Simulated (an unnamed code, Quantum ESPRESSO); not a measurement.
# The work function of W(110), 5 layers, one monolayer of Mg on longbridge sites, level by level, part 2 of 6

Wanted: work functions and the surface dipole of W(110), 5 layers, one monolayer of Mg on longbridge sites at several levels, with their cost.

Quantum ESPRESSO 7.5; plane-wave DFT, PBE, GBRV ultrasoft pseudopotentials; geometry and cross-check by the unnamed code with PAW datasets.

So far. Step 2 (Relaxation with the unnamed code): The relaxation lowers the energy by 7 meV an atom. Held were the atoms numbered 1, 2 and 3; the forces quoted are those on the free ones.

## Step 3: Self-consistent run

The two faces differ, so the slab has a dipole. tefield with eamp = 0 and dipfield cancel the false field of the periodic images; the ramp (emaxpos, eopreg) must lie in the vacuum. pw.x drops all symmetry for this, which costs k-points.

Level of this step: plane-wave DFT, PBE, GBRV ultrasoft pseudopotentials (Quantum ESPRESSO 7.5).

The input, scf.in:

```
&control
  prefix = 'scf'
  outdir = './out'
  pseudo_dir = './pseudo'
  calculation = 'scf'
  tprnfor = .true.
  tefield = .true.
  dipfield = .true.
/
&system
  ibrav = 0
  nat = 6
  ntyp = 2
  ecutwfc = 40
  ecutrho = 200
  occupations = 'smearing'
  smearing = 'mv'
  degauss = 0.02
  edir = 3
  emaxpos = 0.97
  eopreg = 0.04
  eamp = 0.0
/
&electrons
  conv_thr = 1e-07
  mixing_beta = 0.4
  electron_maxstep = 120
  mixing_mode = 'local-TF'
/
ATOMIC_SPECIES
  W   183.8400  w_pbe_v1.2.uspp.F.UPF
  Mg  24.3050  mg_pbe_v1.4.uspp.F.UPF
CELL_PARAMETERS angstrom
  2.23445742850000 -1.58000000000000 0.00000000000000
  2.23445742850000 1.58000000000000 0.00000000000000
  0.00000000000000 0.00000000000000 27.93782971420000
ATOMIC_POSITIONS crystal
  W   0.000000000000 0.000000000000 0.297088216400
  W   0.500000000000 0.500000000000 0.377067851600
  W   0.000000000000 0.000000000000 0.457047486800
  W   0.500000000000 0.500000000000 0.538258748223
  W   -0.000000000000 -0.000000000000 0.618467654876
  Mg  0.500000000000 0.500000000000 0.705151982396
K_POINTS automatic
  10 10 1 0 0 0
```

On the command line:

```console
$ OMP_NUM_THREADS=1 mpirun -n 4 pw.x -nk 4 -in scf.in > scf.out
```

The program printed:

```text
Program PWSCF v.7.5 starts
[citation notice left out]

     Parallel version (MPI & OpenMP), running on       4 processor cores
     Number of MPI processes:                 4
     Threads/MPI process:                     1

     MPI processes distributed on     1 nodes
[...]
Current dimensions of program PWSCF are:
     Max number of different atomic species (ntypx) = 10
     Max number of k-points (npk) =  40000
     Max angular momentum in pseudopotentials (lmaxx) =  4
     Presently no symmetry can be used with electric field

     K-points division:     npool     =       4
     Subspace diagonalization in iterative solution of the eigenvalue problem:
     a serial algorithm will be used

     G-vector sticks info
     --------------------
     sticks:   dense  smooth     PW     G-vecs:    dense   smooth      PW
     Sum         399     321     99                63671    45477    8517

     Using Slab Decomposition

     bravais-lattice index     =            0
     lattice parameter (alat)  =       5.1715  a.u.
     unit-cell volume          =    1331.2157 (a.u.)^3
     number of atoms/cell      =            6
     number of atomic types    =            2
     number of electrons       =        80.00
     number of Kohn-Sham states=           48
     kinetic-energy cutoff     =      40.0000  Ry
     charge density cutoff     =     200.0000  Ry
     scf convergence threshold =      1.0E-07
     mixing beta               =       0.4000
     number of iterations used =            8  local-TF  mixing
     Exchange-correlation=  SLA  PW   PBX  PBC
                           (   1   4   3   4   0   0   0)

     celldm(1)=   5.171501  celldm(2)=   0.000000  celldm(3)=   0.000000
     celldm(4)=   0.000000  celldm(5)=   0.000000  celldm(6)=   0.000000

     crystal axes: (cart. coord. in units of alat)
               a(1) = (   0.816497  -0.577350   0.000000 )
               a(2) = (   0.816497   0.577350   0.000000 )
               a(3) = (   0.000000   0.000000  10.208806 )

     reciprocal axes: (cart. coord. in units 2 pi/alat)
               b(1) = (  0.612372 -0.866025  0.000000 )
               b(2) = (  0.612372  0.866025 -0.000000 )
               b(3) = ( -0.000000  0.000000  0.097955 )

     PseudoPot. # 1 for W  read from file:
     ./pseudo/w_pbe_v1.2.uspp.F.UPF
     Pseudo is Ultrasoft + core correction, Zval = 14.0
     Generated by new atomic code, or converted to UPF format
     Using radial grid of  923 points,  8 beta functions with:
                l(1) =   0
                l(2) =   0
                l(3) =   0
                l(4) =   1
                l(5) =   1
                l(6) =   2
                l(7) =   2
                l(8) =   3
     Q(r) pseudized with  6 coefficients,  rinner =    1.350   1.350   1.350
                                                       1.350   1.350   1.350
                                                       1.350

     PseudoPot. # 2 for Mg read from file:
     ./pseudo/mg_pbe_v1.4.uspp.F.UPF
     Pseudo is Ultrasoft, Zval = 10.0
     Generated by new atomic code, or converted to UPF format
     Using radial grid of  821 points,  7 beta functions with:
                l(1) =   0
                l(2) =   0
                l(3) =   0
                l(4) =   1
                l(5) =   1
                l(6) =   2
                l(7) =   2
     Q(r) pseudized with  8 coefficients,  rinner =    1.200   1.200   1.200
                                                       1.200   1.200

     atomic species   valence    mass     pseudopotential
     W                14.00   183.84000     W ( 1.00)
     Mg               10.00    24.30500     Mg( 1.00)

     No symmetry found

   Cartesian axes

     site n.     atom                  positions (alat units)
         1        W      tau(   1) = (   0.0000000   0.0000000   3.0329160  )
         2        W      tau(   2) = (   0.8164966   0.0000000   3.8494126  )
         3        W      tau(   3) = (   0.0000000   0.0000000   4.6659091  )
         4        W      tau(   4) = (   0.8164966   0.0000000   5.4949791  )
         5        W      tau(   5) = (   0.0000000   0.0000000   6.3138163  )
         6        Mg     tau(   6) = (   0.8164966   0.0000000   7.1987598  )

     number of k points=    52  Marzari-Vanderbilt smearing, width (Ry)=  0.0200
                       cart. coord. in units 2pi/alat
        k(    1) = (   0.0000000   0.0000000   0.0000000), wk =   0.0200000
        k(    2) = (   0.0612372   0.0866025   0.0000000), wk =   0.0400000
        k(    3) = (   0.1224745   0.1732051   0.0000000), wk =   0.0400000
        k(    4) = (   0.1837117   0.2598076   0.0000000), wk =   0.0400000
        k(    5) = (   0.2449490   0.3464102   0.0000000), wk =   0.0400000
        k(    6) = (  -0.3061862  -0.4330127   0.0000000), wk =   0.0200000
        k(    7) = (   0.0612372  -0.0866025   0.0000000), wk =   0.0400000
        k(    8) = (   0.1224745   0.0000000   0.0000000), wk =   0.0400000
        k(    9) = (   0.1837117   0.0866025   0.0000000), wk =   0.0400000
        k(   10) = (   0.2449490   0.1732051   0.0000000), wk =   0.0400000
[...]
k(   52) = (  -0.6123724   0.0000000   0.0000000), wk =   0.0200000

     Dense  grid:    63671 G-vectors     FFT dimensions: (  24,  24, 240)

     Smooth grid:    45477 G-vectors     FFT dimensions: (  24,  24, 216)

     Initial potential from superposition of free atoms

     starting charge      79.1981, renormalised to      80.0000

     negative rho (up, down):  3.162E-01 0.000E+00

     Adding external electric field

     Computed dipole along edir(3) :
        Dipole                2.6404 Ry au,          6.7111 Debye
        Dipole field          0.0249 Ry au,

        Potential amp.       -2.5265 Ry
        Total length         50.6831 bohr

     Starting wfcs are   70 randomized atomic wfcs

     Self-consistent Calculation

     iteration #  1     ecut=    40.00 Ry     beta= 0.40
     Davidson diagonalization with overlap
     ethr =  1.00E-02,  avg # of iterations = 10.0

     negative rho (up, down):  9.004E-01 0.000E+00

     Adding external electric field

     Computed dipole along edir(3) :
        Dipole              -20.5299 Ry au,        -52.1818 Debye
        Dipole field         -0.1938 Ry au,

[...]
total energy              =    -920.83576784 Ry
     estimated scf accuracy    <       0.00039591 Ry

     iteration # 36     ecut=    40.00 Ry     beta= 0.40
[...]
negative rho (up, down):  3.291E-01 0.000E+00

[...]
Dipole                0.0661 Ry au,          0.1681 Debye
[...]
total energy              =    -920.83576855 Ry
     estimated scf accuracy    <       0.00132522 Ry

     iteration # 37     ecut=    40.00 Ry     beta= 0.40
[...]
negative rho (up, down):  3.283E-01 0.000E+00

[...]
Dipole                0.0649 Ry au,          0.1649 Debye
[...]
total energy              =    -920.83577965 Ry
     estimated scf accuracy    <       0.00027099 Ry

     iteration # 38     ecut=    40.00 Ry     beta= 0.40
[...]
negative rho (up, down):  3.279E-01 0.000E+00

[...]
Dipole                0.0650 Ry au,          0.1653 Debye
[...]
total energy              =    -920.83578199 Ry
     estimated scf accuracy    <       0.00009932 Ry

     iteration # 39     ecut=    40.00 Ry     beta= 0.40
[...]
negative rho (up, down):  3.278E-01 0.000E+00

[...]
Dipole                0.0645 Ry au,          0.1640 Debye
[...]
total energy              =    -920.83578281 Ry
     estimated scf accuracy    <       0.00000099 Ry

     iteration # 40     ecut=    40.00 Ry     beta= 0.40
[...]
negative rho (up, down):  3.278E-01 0.000E+00

[...]
Dipole                0.0645 Ry au,          0.1639 Debye
[...]
total energy              =    -920.83578322 Ry
     estimated scf accuracy    <       0.00000856 Ry

     iteration # 41     ecut=    40.00 Ry     beta= 0.40
[...]
negative rho (up, down):  3.278E-01 0.000E+00

[...]
Dipole                0.0643 Ry au,          0.1633 Debye
[...]
total energy              =    -920.83578315 Ry
     estimated scf accuracy    <       0.00000464 Ry

     iteration # 42     ecut=    40.00 Ry     beta= 0.40
[...]
negative rho (up, down):  3.278E-01 0.000E+00

[...]
Dipole                0.0644 Ry au,          0.1636 Debye
[...]
End of self-consistent calculation

          k = 0.0000 0.0000 0.0000 (  5641 PWs)   bands (ev):

   -67.8965 -66.7241 -66.6589 -66.6046 -66.4927 -66.3652 -34.6673 -34.6299
   -34.6277 -31.4469 -31.1763 -30.8383 -30.6570 -30.5286 -30.5172 -30.3702
   -30.3518 -30.3193 -30.2898 -30.2670 -30.1947 -30.1023 -30.0265 -29.9538
    -1.7858  -0.8289   0.3059   1.1169   1.3424   2.3768   4.0741   4.5580
     5.2167   5.8076   5.8146   6.0379   6.1220   6.1773   6.2594   6.7128
     6.9936   7.7851   7.9033   9.1705   9.3137   9.4031   9.4821   9.8103

          k = 0.0612 0.0866 0.0000 (  5671 PWs)   bands (ev):

   -67.8956 -66.7158 -66.6517 -66.5997 -66.4869 -66.3591 -34.6662 -34.6381
   -34.6288 -31.4156 -31.1683 -30.8738 -30.6870 -30.5845 -30.5361 -30.4055
   -30.3791 -30.3462 -30.3291 -30.3082 -30.2355 -30.1496 -30.0688 -29.9947
    -1.4355  -0.5034   0.6109   1.4476   1.6967   2.6173   4.1505   4.6079
     5.2460   5.5321   5.6940   5.8435   6.0125   6.0550   6.4895   6.6903
     6.9346   7.3779   8.0522   8.9410   9.0487   9.3614   9.4327   9.6314

          k = 0.1225 0.1732 0.0000 (  5677 PWs)   bands (ev):

   -67.8932 -66.6936 -66.6324 -66.5873 -66.4715 -66.3433 -34.6635 -34.6615
   -34.6295 -31.3331 -31.1746 -30.9958 -30.8236 -30.7497 -30.5925 -30.5435
   -30.4576 -30.4440 -30.3847 -30.3727 -30.3029 -30.2865 -30.1110 -30.0313
    -0.4925   0.3260   1.3166   2.1832   2.5372   3.2298   4.2932   4.6472
     5.0102   5.1538   5.3191   5.5761   5.6777   5.8297   6.2025   6.3622
     7.4351   7.6837   8.6981   8.9228   8.9986   9.1634   9.3909   9.6654

          k = 0.1837 0.2598 0.0000 (  5713 PWs)   bands (ev):

   -67.8904 -66.6657 -66.6077 -66.5732 -66.4526 -66.3237 -34.6907 -34.6598
   -34.6303 -31.3010 -31.2843 -31.1245 -31.0857 -30.8823 -30.7574 -30.6915
   -30.6081 -30.5153 -30.4477 -30.4197 -30.3523 -30.2981 -30.1266 -30.0452
     0.7082   1.1948   1.8525   2.5416   3.0616   3.7473   4.4054   4.5025
     4.7762   4.9400   5.1965   5.4666   5.5490   5.7721   6.3013   6.3499
     8.4203   8.8482   8.9982   9.3621   9.4137   9.6873   9.8999  10.1525

          k = 0.2449 0.3464 0.0000 (  5728 PWs)   bands (ev):

   -67.8880 -66.6423 -66.5859 -66.5642 -66.4372 -66.3078 -34.7142 -34.6570
   -34.6310 -31.4740 -31.4186 -31.3190 -31.1284 -31.0212 -30.8439 -30.7333
   -30.6502 -30.6080 -30.5266 -30.4224 -30.3440 -30.3039 -30.1339 -30.0522
     1.4678   1.5170   2.0459   2.5365   3.0257   4.0451   4.1350   4.2208
     4.5710   4.6480   5.1336   5.6804   6.0897   6.6090   7.2135   7.6341
     9.0002   9.2197   9.4659   9.7459   9.7821   9.9346  10.0596  10.5379

          k =-0.3062-0.4330 0.0000 (  5704 PWs)   bands (ev):

   -67.8871 -66.6332 -66.5760 -66.5624 -66.4313 -66.3017 -34.7231 -34.6559
   -34.6312 -31.5479 -31.4831 -31.4074 -31.1729 -31.0859 -30.7612 -30.7205
   -30.7111 -30.6464 -30.5790 -30.4060 -30.3504 -30.3021 -30.1361 -30.0542
     1.4947   1.5468   2.1775   2.5074   3.0079   4.0032   4.1071   4.1381
     4.4341   4.4876   5.5115   5.9813   6.2557   7.2643   7.3280   8.4825
     9.3577   9.4866   9.4991   9.7379   9.8182   9.8824  10.2049  10.6541

[...]
the Fermi energy is     7.5472 ev

!    total energy              =    -920.83578319 Ry
     estimated scf accuracy    <       0.00000002 Ry
     smearing contrib. (-TS)   =      -0.00078288 Ry
     internal energy E=F+TS    =    -920.83500031 Ry

     The total energy is F=E-TS. E is the sum of the following terms:
     one-electron contribution =   -8137.07082456 Ry
     hartree contribution      =    4071.03971614 Ry
     xc contribution           =    -223.01412714 Ry
     ewald contribution        =    3368.21019614 Ry
     electric field correction =       0.00003911 Ry

     convergence has been achieved in  42 iterations

     negative rho (up, down):  3.278E-01 0.000E+00

     Forces acting on atoms (cartesian axes, Ry/au):

     atom    1 type  1   force =    -0.00000003   -0.00000003    0.01242310
     atom    2 type  1   force =     0.00000006    0.00000009   -0.02627392
     atom    3 type  1   force =    -0.00000008    0.00000000    0.01310181
     atom    4 type  1   force =    -0.00000012   -0.00000030   -0.00055556
     atom    5 type  1   force =     0.00000017   -0.00000016    0.00189317
     atom    6 type  2   force =     0.00000000    0.00000041   -0.00058860

     Total force =     0.031946     Total SCF correction =     0.000764

[...]
=------------------------------------------------------------------------------=
   JOB DONE.
=------------------------------------------------------------------------------=
[key lines of the parts left out:]
Dipole field          0.0006 Ry au,
```

Hardware: 4 MPI ranks of Intel Xeon at 2.70GHz, shared host.

Numbers from this step:

| Property | Result |
| --- | --- |
| free energy | -12528.6091 eV |
| Fermi energy | 7.547 eV |
| dipole along the normal | 0.03406 e·Å |

The run needed 42 iterations to bring the estimated error under 1e-07 Ry; the largest force on any atom, held or free, is 0.68 eV/Å.

## Step 4: Electrostatic potential

The vacuum level is read from the electrostatic potential (plot_num = 11), averaged over planes.

The input, pot.in:

```
&inputpp
  prefix = 'scf'
  outdir = './out'
  filplot = 'pot.dat'
  plot_num = 11
/
```

On the command line:

```console
$ OMP_NUM_THREADS=1 mpirun -n 4 pp.x -in pot.in > pot.out
```

The program printed:

```text
[banner, memory and clock lines left out]
Program POST-PROC v.7.5 starts

          URL

     ./out/scf.save/

     IMPORTANT: XC functional enforced from input :
     Exchange-correlation= PBE
                           (   1   4   3   4   0   0   0)
     Any further DFT definition will be discarded
     Please, verify this is what you really want

     negative rho (up, down):  3.278E-01 0.000E+00

     Adding external electric field

     Computed dipole along edir(3) :
        Dipole                0.0644 Ry au,          0.1636 Debye
        Dipole field          0.0006 Ry au,

        Potential amp.       -0.0616 Ry
        Total length         50.6831 bohr

     Calling punch_plot, plot_num =  11

     Adding external electric field

     Computed dipole along edir(3) :
        Dipole                0.0644 Ry au,          0.1636 Debye
        Dipole field          0.0006 Ry au,

        Potential amp.       -0.0616 Ry
        Total length         50.6831 bohr

     Writing data to file  pot.dat
     Message from routine chdens:
     namelist plot not found or invalid, exiting
```

Read from the output:

- work function of the upper face: 4.046 eV
- slope of the potential above: 9.17e-4 eV/Å
- upper vacuum line continued to the top atoms, over the Fermi level: 4.041 eV
- work function of the lower face: 4.919 eV
- slope of the potential below: -4.20e-4 eV/Å
- lower vacuum line continued to the bottom atoms, over the Fermi level: 4.917 eV

The potential energy, planar mean oscillates, so the rows of the table below give means over windows of 2.27 Å about each position, cut where the curve ends. Its maxima inside the range that stand out by 2 % of the span (Å: eV): 9.4: -2.80, 11.6: -2.98, 13.9: -2.63, 16.2: -2.62, 18.6: -0.109. Its minima: 8.3: -15.3, 10.5: -15.8, 12.8: -15.8, 15.0: -15.7, 17.2: -15.2, 19.7: -14.0.

Electrostatic potential energy of an electron, with the sawtooth; zero at the Fermi level. Table of potential energy, planar mean by z; means over each step:

z (Å), potential energy, planar mean (eV) and a bar from the least value:
```
     1.14        4.9 ##############################
     3.41        4.9 ##############################
     5.68        4.5 #############################
     7.95       -8.2 ###
    10.22       -9.7 
    12.49       -9.7 
    14.76       -9.5 
    17.03       -9.2 #
    19.30       -6.1 #######
    21.57        2.5 #########################
    23.84        4.0 ############################
    26.11        4.1 ############################
```

Electrostatic potential energy in the ca plane at fractional y = 0.500, with atoms of W and Mg within 0.2 Å of it. With pseudopotentials it is smooth inside the atoms' cores, unlike the true potential.

Ten even steps from '0' (-40 eV) to '9' (4 eV), each cell a mean:
```
66789888898866789888899988889999999999999999
33588888887533478888899875578999999999999999
00268888986300158988999740047999999999999999
00158999985100047999999720027899999999999999
00268988986200148999999720037899999999999999
12478888887422368988899863368999999999999999
55788888898755689888899987788999999999999999
77899878899877899888899988889999999999999999
```
Columns run along c (16.0 Å, from fractional 0.38 to 0.95 of the cell; values clipped at the 3rd and 97th percentile), rows up along a (2.7 Å). Atoms in or near the plane, at fractional coordinates: W at (0.38, 0.50), W at (0.54, 0.50), Mg at (0.71, 0.50).

The vacuum is flat to 0.9 meV/Å, so its level is well defined. Inside the slab the curve depends on the local part of the pseudopotentials; only the vacuum level has a meaning of its own.

## Step 5: Macroscopic average

A running mean over one period damps the atomic wiggles and leaves the mean of this pseudopotential's potential.

The input, avg.in:

```
1
pot.dat
1.0
500
3
4.2225125771
```

On the command line:

```console
$ OMP_NUM_THREADS=1 average.x < avg.in > avg.out
```

The program printed:

```text
[banner, memory and clock lines left out]
Program AVERAGE v.7.5 starts

          URL

     Reading header from file  pot.dat
     Reading data from file  pot.dat
     Output written to file avg.dat

[...]
```

This step gave:

| Property | Result |
| --- | --- |
| average.x's running mean inside the slab, on the run's own zero | -2.247 eV |
| mean potential by an exact Fourier window inside the slab, on the run's own zero | -2.247 eV |

The potential energy (planar mean) oscillates, so the rows of the table below give means over windows of 2.26 Å about each position, cut where the curve ends. Its maxima inside the range that stand out by 2 % of the span (Å: eV): 9.4: -2.82, 11.7: -3.00, 13.9: -2.56, 16.1: -2.62, 18.6: -0.0969. Its minima: 8.3: -15.3, 10.6: -15.9, 12.8: -15.8, 15.0: -15.7, 17.3: -15.2, 19.7: -14.0.

Electrostatic potential energy of an electron, with the sawtooth; zero at the Fermi level; window 2.2345 Å. Table of potential energy by z; means over each step:

| z (Å) | planar mean (eV) | running mean (eV) |
| --- | --- | --- |
| 1.13 | 4.91 | 4.85 |
| 3.39 | 4.92 | 4.92 |
| 5.65 | 4.58 | 4.06 |
| 7.91 | -8.04 | -6.68 |
| 10.17 | -9.73 | -9.73 |
| 12.43 | -9.72 | -9.72 |
| 14.69 | -9.56 | -9.56 |
| 16.95 | -9.28 | -9.04 |
| 19.21 | -6.15 | -6.14 |
| 21.47 | 2.17 | 1.09 |
| 23.73 | 4.03 | 4.01 |
| 25.99 | 4.05 | 4.08 |

Where the running mean is not flat inside, average.x's window, rounded to the grid, doesn't match the spacings there.

[end of part 2 of 6]

[Logs are printed without paths, hosts, clocks, repeated set-up lines and the standing remarks that a program may print on its own settings, such as how far it seeks lower states.]

[Hosts, paths, dates, database ids (printed as entryN), source tags and the programs' standing remarks are cut or masked in the printed files.]

[Maps of the electrostatic potential energy from the unnamed code leave out the sawtooth potential of an applied field or a dipole correction, so their vacuum need not be flat; planar profiles and work functions include it.]
